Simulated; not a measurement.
```cif
data_ir
_symmetry_space_group_name_H-M 'P 1'
_symmetry_Int_Tables_number 1
_cell_length_a 2.6644
_cell_length_b 2.6644
_cell_length_c 32.6681
_cell_angle_alpha 90.000
_cell_angle_beta 90.000
_cell_angle_gamma 120.000
_cell_volume 200.83
loop_
_atom_site_label
_atom_site_type_symbol
_atom_site_fract_x
_atom_site_fract_y
_atom_site_fract_z
_atom_site_occupancy
Ir1 Ir 0.00000 0.00000 0.20024 1
Ir2 Ir 0.33333 0.66667 0.26684 1
Ir3 Ir 0.66667 0.33333 0.33343 1
_calc_subject 'Lattice dynamics of Ir(111) slab, 3 layers'
_calc_method 'DFT PBEsol, scalar-relativistic, plane waves, PAW; PAW set soft_1'
_calc_program 'unnamed code'
_calc_settings_of_one_run 'cutoff 420 eV, 18×18×1 k-mesh, 6×6×1 q-mesh, Methfessel-Paxton occupations, smearing width 0.2 eV, PAW set soft 1'
_calc_cost '5 runs, 45 min in all on 4 threads of Arm Neoverse V2, shared host (the runs of this entry)'
_calc_notes 'Values taken over the cell’s volume include its vacuum. The program’s warnings: symmetry narrowed by fft grid and vibrations at or below zero. With no gap, or one that is small against the smearing, the frequencies hang on the k mesh and the smearing, most of all near Kohn anomalies. In a sheet or slab the interpolated bending branch near Γ is rough, since the rotational sum rule isn’t imposed. Spin-orbit coupling is left out, which can matter for the heavy elements here. The PAW files were made for PBE and serve the other functionals too. The starting cell was built on a prototype and not taken from a measurement. These are harmonic frequencies at zero temperature: anharmonic shifts, linewidths and thermal expansion are left out.'
_calc_space_group_after_relaxation_within_0p01_a 'P-3m1'
_calc_area_per_atom '2.05 Å²'
_calc_electronic_character 'no gap on this mesh'
_calc_highest_optical_mode_at_the_zone_centre_no_lo_to_term '209 cm⁻¹'
_calc_lowest_optical_zone_centre_mode '66.8 cm⁻¹'
_calc_lowest_mode_on_the_q_mesh_acoustic_modes_at_gamma_apart '47.3 cm⁻¹'
_calc_highest_frequency_on_the_path_or_at_a_solved_wavevector '227 cm⁻¹'
_calc_zero_point_energy_per_atom '26.1 meV'
_calc_heat_capacity_at_300_k '23.9 J/(mol atoms K)'
_calc_vibrational_entropy_at_300_k '36.5 J/(mol atoms K)'
_calc_imaginary_modes_on_the_6x6x1_q_mesh 'none'
```

[Logs are printed without paths, hosts, clocks, repeated set-up lines and the standing remarks that a program may print on its own settings, such as how far it seeks lower states.]

[Hosts, paths, dates, database ids (printed as entryN), source tags and the programs' standing remarks are cut or masked in the printed files.]
